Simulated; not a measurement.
Computed results, one entry a study.

Core levels around Zn_B in BP (F-43m). The cell holds 64 atoms: 31 B, 32 P and 1 Zn. Its edges and angles: a = 8.982 Å, b = 8.982 Å, c = 8.982 Å, α = 90.0°, β = 90.0°, γ = 90.0°. It derives from BP (space group F-43m). Nearest the centre at fractional (0.500, 0.500, 0.500): Zn57 at 0.03 Å, P31 at 2.15 Å, P8 at 2.16 Å, P53 at 2.16 Å, P46 at 2.17 Å, B42 at 3.21 Å, B59 at 3.21 Å, B44 at 3.21 Å. The calculation used plane-wave PAW DFT, LDA; core-level binding energies by total-energy differences with a full core hole, atom by atom, with cutoff 420 eV, 1×1×1 k-mesh, smearing width 0.01 eV, host energy dense -438.319 eV/atom, host miss at planned k 0.110397 eV/atom, planned k 1x1x1 Gamma-centred, labelled P_a: 38, B_b: 0, Zn_c: 56, P_d: 30, B_e: 41, P_f: 20, B_g: 48, PAW set soft 2, cell from the host's, relaxed in a run of its own. The shift of P 2p on P31, 2.2 Å from the centre is -0.89 eV. The shift of B 1s on B42, 3.2 Å from the centre is -0.08 eV and the shift of P 2p on P21, 3.7 Å from the centre is -0.05 eV. The shift of B 1s on B49, 4.5 Å from the centre is -0.03 eV. It took 1 run, 70 s in all on 4 threads of Arm Neoverse V2, shared host (the runs of this entry). The largest shift is -0.89 eV, on P31: a lower binding energy, as for an atom that has gained charge or whose hole is screened by the defect's electrons. Total-energy differences hold the final-state screening. The far atom is only some ångströms off, so it stands for the bulk roughly; holes see their images. In doubt: the core-hole state may not be the lowest, which bears on core levels. The run is spin-polarised, with a total moment of 1.00 μB a cell (absolute 1.05). One k-point samples the zone, so gaps and level spacings can miss the band edges. What this leaves open: sampling at the zone centre alone can move energies of charged and open-shell states by tenths of an eV or more in cells of this size; the images are only 9.0 Å apart; LDA makes the gap too small and tends to spread out bound carriers.

[Hosts, paths, dates, database ids (printed as entryN), source tags and the programs' standing remarks are cut or masked in the printed files.]
